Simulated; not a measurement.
# From contact to tunnelling in a linear K chain, part 2 of 4

How fast does the current decay across a gap in a linear K chain?

DFT PBE, plane waves, PAW; relaxation of a chain's period (the session's first sound run).

So far. Step 2 (Relaxation of atoms and period): The cell's length comes to 4.226 Å with no moment.

**3. The wire at its relaxed period**

This step: DFT PBE, plane waves, PAW; channels and complex bands of a perfect chain.

At the relaxed period the Bloch states of the perfect chain are found at each energy: those that move forward count the open channels, and those that decay describe how a disturbance dies away inside the wire itself. An energy step of 0.035 eV is under the 0.039 eV that the program asks for its thermal average at 300 K.

input.yaml

```yaml
crystal:
  lattice:
    - [12.0, 0.0, 0.0]
    - [0.0, 12.0, 0.0]
    - [0.0, 0.0, 4.2258564536]
  atoms:
    - { symbol: K, position: [0.5, 0.5, 0.0] }
kpoints:
  mp_grid: { grid: [1, 1, 19] }
scf:
  occupations: { method: fermi_dirac, width: 0.05 }
hamiltonian:
  xc: pbe
output:
  transmission:
    e_range: [-2, 2]
    de: 0.035
    kmesh: [1, 1]
    reduced_basis: true
    leads: [[0, 0]]
```

Command:

```bash
$ dft run input.yaml --threads 8 --pin off --max-ram 16384MiB --backend cpu --events-out ev --progress --plain --runs-dir out
```

Numbers of over 12 decimals in the logs are rounded to 6 here.

Output:

```text
[...]
Crystal: 1 atoms, lattice volume = 608.523 Å³
Basis set: ecut = 420 eV, 11871 PW (Γ)
Bands: 9, of which v1, the nominal top of the filled ones, is band 5 counted from 1 (4 counted from 0)
Symmetry: 16 space group operations
[...]
k-points: 10 of 19
[...]
SCF iter   1: F=—  HF=-1537.306396 eV  |F-HF|=—  |Δ(HF+E_count)|=         —  Δρ=2.48e-4  dr2=1.59e-3  ethr=1.77e-3  ⟨swp⟩=7.3  Hψ=834  notcnv=0
[...]
SCF iter   6: F=-1537.308103 eV  HF=-1537.308103 eV  |F-HF|=3.43e-9  |Δ(HF+E_count)|=   3.85e-8  Δρ=5.25e-7  dr2=3.68e-9  ethr=1.11e-9  ⟨swp⟩=4.6  Hψ=404  notcnv=0
SCF 1 converged in 6 iterations: F = -1537.308103 eV  dr2 = 3.68e-9
[...]
transmission: 6 of 36 steps passed
transmission: 12 of 36 steps passed
[...]
transmission: 36 of 36 steps passed
SCF converged after 6 iterations
Free energy (F): -1537.308103 eV
[...]
Internal energy: -1537.300712 eV  (E = F + TS)
E sigma→0 (E₀):  -1537.304407 eV
Entropy (-TS):   -0.007391 eV (-7.391 meV/atom)
Fermi energy:    -1.901034 eV
[...]
--- Band table (eV; the first three rows and the last of 10) ---
[...]
--- Transmission ---
  basis      : 1265 plane waves across, 6 finite elements along
  points     : 1, standing for a mesh of 1 x 1
  filling    : by the input's occupations and mesh, since the crystals that have channels conduct as metals do. If one of these is a semiconductor, that mesh has misplaced its level
  energies   : 115 from -2.000000 to 1.990000 eV about the Fermi level, 0.035000 eV apart; the leads are filled to 0.000000 eV, and channels, transmission and decay are at -0.005000 eV
  crystal 0  : K1, at the sites [0, 0], period 4.2259 Å: whole cells are its period
    offset         : up to 0.0000 Å between an atom of the period and one for which it stands
    filled         : 14.1 meV over the level at which it is neutral
    channels       : 1.000000e0 a spin
    conductance    : 5.3806e13 S/m² at 300 K; may be off by some 0.0 % by where its bands' edges are placed, 0.0 % from the distance to neutral
```

Run time: 29 s. Hardware: 8 threads of Arm Neoverse V2, shared host; peak memory 1.4 GiB; 2.6 min of CPU time.

Reading the cycles: dr2 is the Hartree energy of the density residual (eV), the measure of convergence; HF is the Harris–Foulkes estimate of the energy, which meets the free energy F at convergence.

Numbers from this step:

```
energy at zero smearing                                  : -1537.3044 eV
channels at the energy nearest the Fermi level, one spin : 1
conductance of the lead as this run defines it           : 1.0000 G₀
band gap                                                 : 0 eV
```

Open channels of the lead, one spin against energy, zero at the Fermi level:

| energy (eV) | open channels of the lead, one spin |
| --- | --- |
| -0.705 | 0 |
| -0.600 | 1 |
| -0.495 | 1 |
| -0.390 | 1 |
| -0.285 | 1 |
| -0.215 | 1 |
| -0.110 | 1 |
| -0.005 | 1 |
| 0.100 | 1 |
| 0.205 | 1 |
| 0.310 | 1 |
| 0.415 | 1 |
| 0.485 | 1 |
| 0.590 | 1 |
| 0.695 | 1 |
| 0.800 | 1 |
| 0.905 | 1 |
| 1.010 | 1 |
| 1.115 | 1 |
| 1.185 | 1 |
| 1.290 | 3 |
| 1.395 | 3 |
| 1.500 | 2 |
| 1.605 | 2 |
| 1.710 | 2 |
| 1.815 | 3 |
| 1.885 | 4 |

The slowest values at each energy, most degenerate partners merged, listed up to 1.5 1/Å. Table of Im kz of the slowest decaying states by energy, zero at the Fermi level:

| energy (eV) | decay 1 (Å⁻¹) | decay 2 (Å⁻¹) | decay 3 (Å⁻¹) | decay 4 (Å⁻¹) |
| --- | --- | --- | --- | --- |
| -2.0000 | 0.519 | 0.929 | 0.988 | 1.05 |
| -1.7550 | 0.473 | 0.899 | 0.952 | 1.02 |
| -1.5100 | 0.422 | 0.868 | 0.914 | 0.983 |
| -1.2650 | 0.361 | 0.836 | 0.875 | 0.950 |
| -0.9850 | 0.271 | 0.799 | 0.828 | 0.910 |
| -0.7400 | 0.149 | 0.765 | 0.783 | 0.874 |
| -0.4950 | 0.729 | 0.736 | 0.836 | 0.903 |
| -0.2500 | 0.685 | 0.691 | 0.796 | 0.866 |
| -0.0050 | 0.630 | 0.652 | 0.754 | 0.828 |
| 0.2400 | 0.568 | 0.609 | 0.710 | 0.787 |
| 0.4850 | 0.497 | 0.563 | 0.662 | 0.744 |
| 0.7650 | 0.400 | 0.504 | 0.604 | 0.691 |
| 1.0100 | 0.284 | 0.446 | 0.547 | 0.642 |
| 1.2550 | 0.378 | 0.483 | 0.588 | 0.664 |
| 1.5000 | 0.0185 | 0.294 | 0.410 | 0.528 |
| 1.7450 | 0.0227 | 0.168 | 0.320 | 0.460 |

By hand: the program gives 5.3806 × 10^13 S/m² over the cell's cross-section of 144.00 Å² = 1.440 × 10^-18 m², so one cell conducts 7.748 × 10^-5 S. Divided by G0 = 2e²/h = 7.748 × 10^-5 S this is 1.00 G0, a resistance of 12.9 kΩ.

At the computed energy nearest the Fermi level there are 1 channel a spin, and the thermal average gives 1.000 G₀.

**4. Transmission, stretch of the bond -0.2 Å**

This step: DFT PBE, plane waves, PAW; transmission of a junction in a chain.

System of this step: linear K chain. The cell holds 12 atoms: 12 K. Its edges and angles: a = 12.000 Å, b = 12.000 Å, c = 50.510 Å, α = 90.0°, β = 90.0°, γ = 90.0°. Vacuum lies along a and b. The structure's axis is c.

The cell is now read as a scatterer between two semi-infinite leads, named by two sites one period apart. The scattering states in its self-consistent potential are matched to the leads' states at each energy. One point across is taken, as for a wire in vacuum.

input.yaml

```yaml
crystal:
  lattice:
    - [12.0, 0.0, 0.0]
    - [0.0, 12.0, 0.0]
    - [0.0, 0.0, 50.5102774438]
  atoms:
    - { symbol: K, position: [0.5, 0.5, 0.0] }
    - { symbol: K, position: [0.5, 0.5, 0.083663299] }
    - { symbol: K, position: [0.5, 0.5, 0.167326598] }
    - { symbol: K, position: [0.5, 0.5, 0.250989898] }
    - { symbol: K, position: [0.5, 0.5, 0.334653197] }
    - { symbol: K, position: [0.5, 0.5, 0.418316496] }
    - { symbol: K, position: [0.5, 0.5, 0.498020205] }
    - { symbol: K, position: [0.5, 0.5, 0.581683504] }
    - { symbol: K, position: [0.5, 0.5, 0.665346803] }
    - { symbol: K, position: [0.5, 0.5, 0.749010102] }
    - { symbol: K, position: [0.5, 0.5, 0.832673402] }
    - { symbol: K, position: [0.5, 0.5, 0.916336701] }
kpoints:
  mp_grid: { grid: [1, 1, 3] }
scf:
  occupations: { method: fermi_dirac, width: 0.05 }
hamiltonian:
  xc: pbe
output:
  transmission:
    e_range: [-2, 2]
    de: 0.035
    kmesh: [1, 1]
    reduced_basis: true
    leads: [[11, 0]]
  dos: { projected: true, e_range: [-4, 3] }
  write_potential: true
  write_density: true
  volumetric_format: npy
```

Output:

```text
[...]
Crystal: 12 atoms, lattice volume = 7273.480 Å³
Basis set: ecut = 420 eV, 142081 PW (Γ)
Bands: 66, of which v1, the nominal top of the filled ones, is band 54 counted from 1 (53 counted from 0)
Symmetry: 16 space group operations
[...]
k-points: 2 of 3
[...]
SCF iter   1: F=—  HF=-18447.673973 eV  |F-HF|=—  |Δ(HF+E_count)|=         —  Δρ=2.14e-4  dr2=1.10e-2  ethr=1.77e-3  ⟨swp⟩=11.5  Hψ=550  notcnv=0
[...]
SCF iter   7: F=-18447.691199 eV  HF=-18447.691199 eV  |F-HF|=2.90e-8  |Δ(HF+E_count)|=   2.42e-7  Δρ=5.19e-7  dr2=3.74e-8  ethr=9.26e-11  ⟨swp⟩=79.0  Hψ=807  notcnv=0
SCF 1 converged in 7 iterations: F = -18447.691199 eV  dr2 = 3.74e-8
[...]
transmission: 63 of 378 steps passed
transmission: 126 of 378 steps passed
[...]
transmission: 378 of 378 steps passed
WARN: The output density's exchange-correlation potential varies sharply where the density is thin. Do not read a vacuum level from v_tot or v_xc, or from such a field of the output density. On a cell that repeats whose density bears no net charge and no dipole along the vacuum's axis use v_es (v_loc + v_h of the components); under efield.dipole_correction with no amplitude use v_es + v_field, which holds any externa [...]
SCF converged after 7 iterations
Free energy (F): -18447.691199 eV
[...]
Internal energy: -18447.608151 eV  (E = F + TS)
E sigma→0 (E₀):  -18447.649675 eV
Entropy (-TS):   -0.083048 eV (-6.921 meV/atom)
Fermi energy:    -1.910095 eV
[...]
--- Band table (eV) ---
  k-point 0: bands = [... 50 lower, -2.4621, -2.2589, -2.2510, -1.9157, -1.9102, -1.4585, -1.4537, -0.9075, ... 8 higher]
  k-point 1: bands = [... 50 lower, -2.4117, -2.3405, -2.1548, -2.0405, -1.7726, -1.6199, -1.2818, -1.0981, ... 8 higher]
--- Transmission ---
  basis      : 1265 plane waves across, 63 finite elements along
  points     : 1, standing for a mesh of 1 x 1
[...]
crystal 0  : K1, at the sites [11, 0], period 4.2259 Å, over 50.71 Å; its Hamiltonian steps by up to 0.3 meV
[...]
filled         : 2.2 meV over the level at which it is neutral
    channels       : 1.000000e0 a spin
[...]
junction   : crystal 0 to crystal 0, -2.11 to 44.17 Å
    transmission   : 9.981529e-1 a spin
    error estimate : 2.607271e-4 a spin from the reduction of the transverse basis, at the most 3.480287e-3 at 1.955000 eV
    conductance    : 5.3705e13 S/m² at 300 K (5.3705e13 on every other energy)
    error estimate : 0.0 % from the energy spacing and 0.0 % from band edges of the leads and from resonances (wavevectors taken as independent; lower de), 0.0 % from the reduction of the transverse basis, 0.0 % from the steps of its leads' Hamiltonians or their offsets (lay more layers), 0.0 % from the distance to neutral
    resistance     : 3.5197e-5 Ω µm² beyond half of each lead's own
```

It took 2.5 min on 8 threads; peak memory 5.8 GiB.

This step gave:

* energy at zero smearing: -18447.6497 eV
* transmission at the energy nearest the Fermi level, one spin: 0.9982
* step of the lead's Hamiltonian: 0.3 meV
* conductance of the junction: 0.9981 G₀

Table of transmission, one spin by energy, zero at the Fermi level:

energy (eV), transmission, one spin and a bar:
```
   -2.000       0.00 
   -1.790       0.00 
   -1.615       0.00 
   -1.405       0.00 
   -1.195       0.00 
   -0.985       0.00 
   -0.810       0.00 
   -0.600       0.87 #########
   -0.390       0.99 ##########
   -0.215       1.00 ##########
   -0.005       1.00 ##########
    0.205       1.00 ##########
    0.415       1.00 ##########
    0.590       1.00 ##########
    0.800       1.00 ##########
    1.010       1.00 ##########
    1.185       1.00 ##########
    1.395       2.95 ##############################
    1.430       2.95 ##############################
    1.605       1.98 ####################
    1.815       2.80 ############################
```

The open channels of the lead, one spin by energy, zero at the Fermi level:

(Unchanged from step 3.)

Projected DOS an atom over height of the atomic layer and energy from the Fermi level. Layers: K K K K K K K K K K K K (hydrogen named only where alone); broadened by a Gaussian of 0.15 eV, since few k-points sample the long cell.

Values in states/eV, 22 rows by 12 columns, each cell a mean:
```
0.19 0.19 0.19 0.19 0.19 0.19 0.19 0.19 0.19 0.19 0.19 0.19
0.37 0.38 0.38 0.37 0.38 0.38 0.37 0.38 0.38 0.37 0.37 0.37
0.47 0.47 0.47 0.46 0.48 0.48 0.46 0.47 0.47 0.47 0.47 0.47
0.54 0.55 0.56 0.54 0.55 0.55 0.54 0.56 0.55 0.54 0.55 0.55
0.65 0.63 0.65 0.65 0.62 0.62 0.65 0.65 0.63 0.65 0.64 0.64
0.77 0.77 0.75 0.79 0.72 0.72 0.79 0.75 0.77 0.77 0.77 0.77
0.98 0.97 0.97 1.01 0.89 0.89 1.01 0.97 0.97 0.98 0.97 0.97
1.41 1.43 1.45 1.36 1.31 1.31 1.36 1.45 1.43 1.41 1.41 1.41
1.25 1.25 1.23 1.24 1.38 1.38 1.24 1.23 1.25 1.25 1.26 1.26
0.23 0.22 0.23 0.26 0.31 0.31 0.26 0.23 0.22 0.23 0.23 0.23
0.01 0.01 0.01 0.01 0.01 0.01 0.01 0.01 0.01 0.01 0.01 0.01
0.00 0.00 0.00 0.00 0.00 0.00 0.00 0.00 0.00 0.00 0.00 0.00
0.00 0.00 0.00 0.00 0.00 0.00 0.00 0.00 0.00 0.00 0.00 0.00
0.00 0.00 0.00 0.00 0.00 0.00 0.00 0.00 0.00 0.00 0.00 0.00
0.00 0.00 0.00 0.00 0.00 0.00 0.00 0.00 0.00 0.00 0.00 0.00
0.00 0.00 0.00 0.00 0.00 0.00 0.00 0.00 0.00 0.00 0.00 0.00
0.00 0.00 0.00 0.00 0.00 0.00 0.00 0.00 0.00 0.00 0.00 0.00
0.00 0.00 0.00 0.00 0.00 0.00 0.00 0.00 0.00 0.00 0.00 0.00
0.00 0.00 0.00 0.00 0.00 0.00 0.00 0.00 0.00 0.00 0.00 0.00
0.00 0.00 0.00 0.00 0.00 0.00 0.00 0.00 0.00 0.00 0.00 0.00
0.00 0.00 0.00 0.00 0.00 0.00 0.00 0.00 0.00 0.00 0.00 0.00
0.00 0.00 0.00 0.00 0.00 0.00 0.00 0.00 0.00 0.00 0.00 0.00
```
Columns: height of the atomic layer (Å) from 4.23 to 50.5; rows upwards: energy from the Fermi level (eV) from -3.98 to 1.47.

By hand: the program gives 5.3705 × 10^13 S/m² over the cell's cross-section of 144.00 Å² = 1.440 × 10^-18 m², so one cell conducts 7.734 × 10^-5 S. Divided by G0 = 2e²/h = 7.748 × 10^-5 S this is 0.998 G0, a resistance of 12.9 kΩ.

The conductance is 0.998 G₀, with 1 channel a spin open in the lead. The lead's Hamiltonian steps by 0.3 meV, which the program lets pass, though it counts in the error estimate.

**5. The open system, stretch of the bond 0.3 Å**

The bond is now opened by 0.3 Å, the other bonds kept.

The cell differs from the one that the last finished run ended in (c 50.510 → 51.010 Å).

input.yaml, the sections that differ from step 4:

```yaml
crystal:
  lattice:
    - [12.0, 0.0, 0.0]
    - [0.0, 12.0, 0.0]
    - [0.0, 0.0, 51.0102774438]
  atoms:
    - { symbol: K, position: [0.5, 0.5, 0.0] }
    - { symbol: K, position: [0.5, 0.5, 0.082843236] }
    - { symbol: K, position: [0.5, 0.5, 0.165686472] }
    - { symbol: K, position: [0.5, 0.5, 0.248529708] }
    - { symbol: K, position: [0.5, 0.5, 0.331372944] }
    - { symbol: K, position: [0.5, 0.5, 0.41421618] }
    - { symbol: K, position: [0.5, 0.5, 0.502940584] }
    - { symbol: K, position: [0.5, 0.5, 0.58578382] }
    - { symbol: K, position: [0.5, 0.5, 0.668627056] }
    - { symbol: K, position: [0.5, 0.5, 0.751470292] }
    - { symbol: K, position: [0.5, 0.5, 0.834313528] }
    - { symbol: K, position: [0.5, 0.5, 0.917156764] }
# kpoints, scf, hamiltonian, output: as in step 4
```

Output:

```text
[...]
Crystal: 12 atoms, lattice volume = 7345.480 Å³
Basis set: ecut = 420 eV, 143579 PW (Γ)
Bands: 66, of which v1, the nominal top of the filled ones, is band 54 counted from 1 (53 counted from 0)
Symmetry: 16 space group operations
[...]
k-points: 2 of 3
[...]
SCF iter   1: F=—  HF=-18447.670067 eV  |F-HF|=—  |Δ(HF+E_count)|=         —  Δρ=2.17e-4  dr2=1.43e-2  ethr=1.77e-3  ⟨swp⟩=14.5  Hψ=579  notcnv=0
[...]
SCF iter   7: F=-18447.688936 eV  HF=-18447.688936 eV  |F-HF|=5.71e-8  |Δ(HF+E_count)|=   1.31e-7  Δρ=7.06e-7  dr2=7.65e-8  ethr=9.26e-11  ⟨swp⟩=57.5  Hψ=862  notcnv=0
SCF 1 converged in 7 iterations: F = -18447.688936 eV  dr2 = 7.65e-8
[...]
transmission: 64 of 384 steps passed
transmission: 128 of 384 steps passed
[...]
transmission: 384 of 384 steps passed
[...]
SCF converged after 7 iterations
Free energy (F): -18447.688936 eV
[...]
Internal energy: -18447.604199 eV  (E = F + TS)
E sigma→0 (E₀):  -18447.646567 eV
Entropy (-TS):   -0.084736 eV (-7.061 meV/atom)
Fermi energy:    -1.916428 eV
[...]
--- Band table (eV) ---
  k-point 0: bands = [... 50 lower, -2.4548, -2.2605, -2.2479, -1.9241, -1.9147, -1.4761, -1.4669, -0.9328, ... 8 higher]
  k-point 1: bands = [... 50 lower, -2.4078, -2.3377, -2.1563, -2.0442, -1.7819, -1.6321, -1.3004, -1.1201, ... 8 higher]
--- Transmission ---
  basis      : 1265 plane waves across, 64 finite elements along
  points     : 1, standing for a mesh of 1 x 1
[...]
filled         : 2.0 meV over the level at which it is neutral
    channels       : 1.000000e0 a spin
[...]
junction   : crystal 0 to crystal 0, -2.11 to 44.67 Å
    transmission   : 9.943856e-1 a spin
[...]
conductance    : 5.3498e13 S/m² at 300 K (5.3497e13 on every other energy)
[...]
resistance     : 1.0754e-4 Ω µm² beyond half of each lead's own
```

The job ended after 2.6 min (8 threads; peak memory 5.9 GiB).

Numbers from this step:

```yaml
energy_at_zero_smearing: -18447.6466 eV
transmission_at_the_energy_nearest_the_fermi_level_one_spin: 0.9944
step_of_the_lead_s_hamiltonian: 0.4 meV
conductance_of_the_junction: 0.9943 G₀
```

The transmission, one spin by energy, zero at the Fermi level:

energy (eV), transmission, one spin and a bar:
```
   -2.000       0.00 
   -1.790       0.00 
   -1.615       0.00 
   -1.405       0.00 
   -1.195       0.00 
   -0.985       0.00 
   -0.810       0.00 
   -0.600       0.71 #######
   -0.390       0.97 ##########
   -0.215       0.99 ##########
   -0.005       0.99 ##########
    0.205       0.99 ##########
    0.415       1.00 ##########
    0.590       1.00 ##########
    0.800       1.00 ##########
    1.010       1.00 ##########
    1.185       1.00 ##########
    1.395       2.90 ##############################
    1.430       2.91 ##############################
    1.605       1.96 ####################
    1.815       2.61 ###########################
```

Projected DOS an atom over height of the atomic layer and energy from the Fermi level. Layers: K K K K K K K K K K K K (hydrogen named only where alone); broadened by a Gaussian of 0.15 eV, since few k-points sample the long cell.

Values in states/eV, 22 rows by 12 columns, each cell a mean:
```
0.17 0.17 0.17 0.17 0.17 0.16 0.16 0.17 0.17 0.17 0.17 0.17
0.38 0.37 0.37 0.37 0.37 0.35 0.35 0.37 0.37 0.37 0.37 0.38
0.49 0.49 0.48 0.48 0.50 0.47 0.47 0.50 0.48 0.48 0.49 0.49
0.53 0.56 0.54 0.52 0.56 0.54 0.54 0.56 0.52 0.54 0.56 0.53
0.65 0.62 0.67 0.63 0.63 0.68 0.68 0.63 0.63 0.67 0.62 0.65
0.76 0.76 0.75 0.80 0.71 0.84 0.84 0.71 0.80 0.75 0.76 0.76
0.97 0.95 0.97 0.98 0.91 1.10 1.10 0.91 0.98 0.97 0.95 0.97
1.38 1.38 1.36 1.34 1.47 1.49 1.49 1.47 1.34 1.36 1.38 1.38
1.26 1.28 1.27 1.29 1.28 1.10 1.10 1.28 1.29 1.27 1.28 1.26
0.26 0.26 0.27 0.26 0.22 0.17 0.17 0.22 0.26 0.27 0.26 0.26
0.01 0.01 0.01 0.01 0.00 0.00 0.00 0.00 0.01 0.01 0.01 0.01
0.00 0.00 0.00 0.00 0.00 0.00 0.00 0.00 0.00 0.00 0.00 0.00
0.00 0.00 0.00 0.00 0.00 0.00 0.00 0.00 0.00 0.00 0.00 0.00
0.00 0.00 0.00 0.00 0.00 0.00 0.00 0.00 0.00 0.00 0.00 0.00
0.00 0.00 0.00 0.00 0.00 0.00 0.00 0.00 0.00 0.00 0.00 0.00
0.00 0.00 0.00 0.00 0.00 0.00 0.00 0.00 0.00 0.00 0.00 0.00
0.00 0.00 0.00 0.00 0.00 0.00 0.00 0.00 0.00 0.00 0.00 0.00
0.00 0.00 0.00 0.00 0.00 0.00 0.00 0.00 0.00 0.00 0.00 0.00
0.00 0.00 0.00 0.00 0.00 0.00 0.00 0.00 0.00 0.00 0.00 0.00
0.00 0.00 0.00 0.00 0.00 0.00 0.00 0.00 0.00 0.00 0.00 0.00
0.00 0.00 0.00 0.00 0.00 0.00 0.00 0.00 0.00 0.00 0.00 0.00
0.00 0.00 0.00 0.00 0.00 0.00 0.00 0.00 0.00 0.00 0.00 0.00
```
Columns: height of the atomic layer (Å) from 0 to 46.8; rows upwards: energy from the Fermi level (eV) from -3.98 to 1.47.

The conductance is 0.994 G₀, with 1 channel a spin open in the lead. The conductance is 1.00 times that of the last run that gave one. The lead's Hamiltonian steps by 0.4 meV, which the program lets pass, though it counts in the error estimate.

(Continued in part 3 of 4.)

[Logs are printed without paths, hosts, clocks, repeated set-up lines and the standing remarks that a program may print on its own settings, such as how far it seeks lower states.]

[Hosts, paths, dates, database ids (printed as entryN), source tags and the programs' standing remarks are cut or masked in the printed files.]
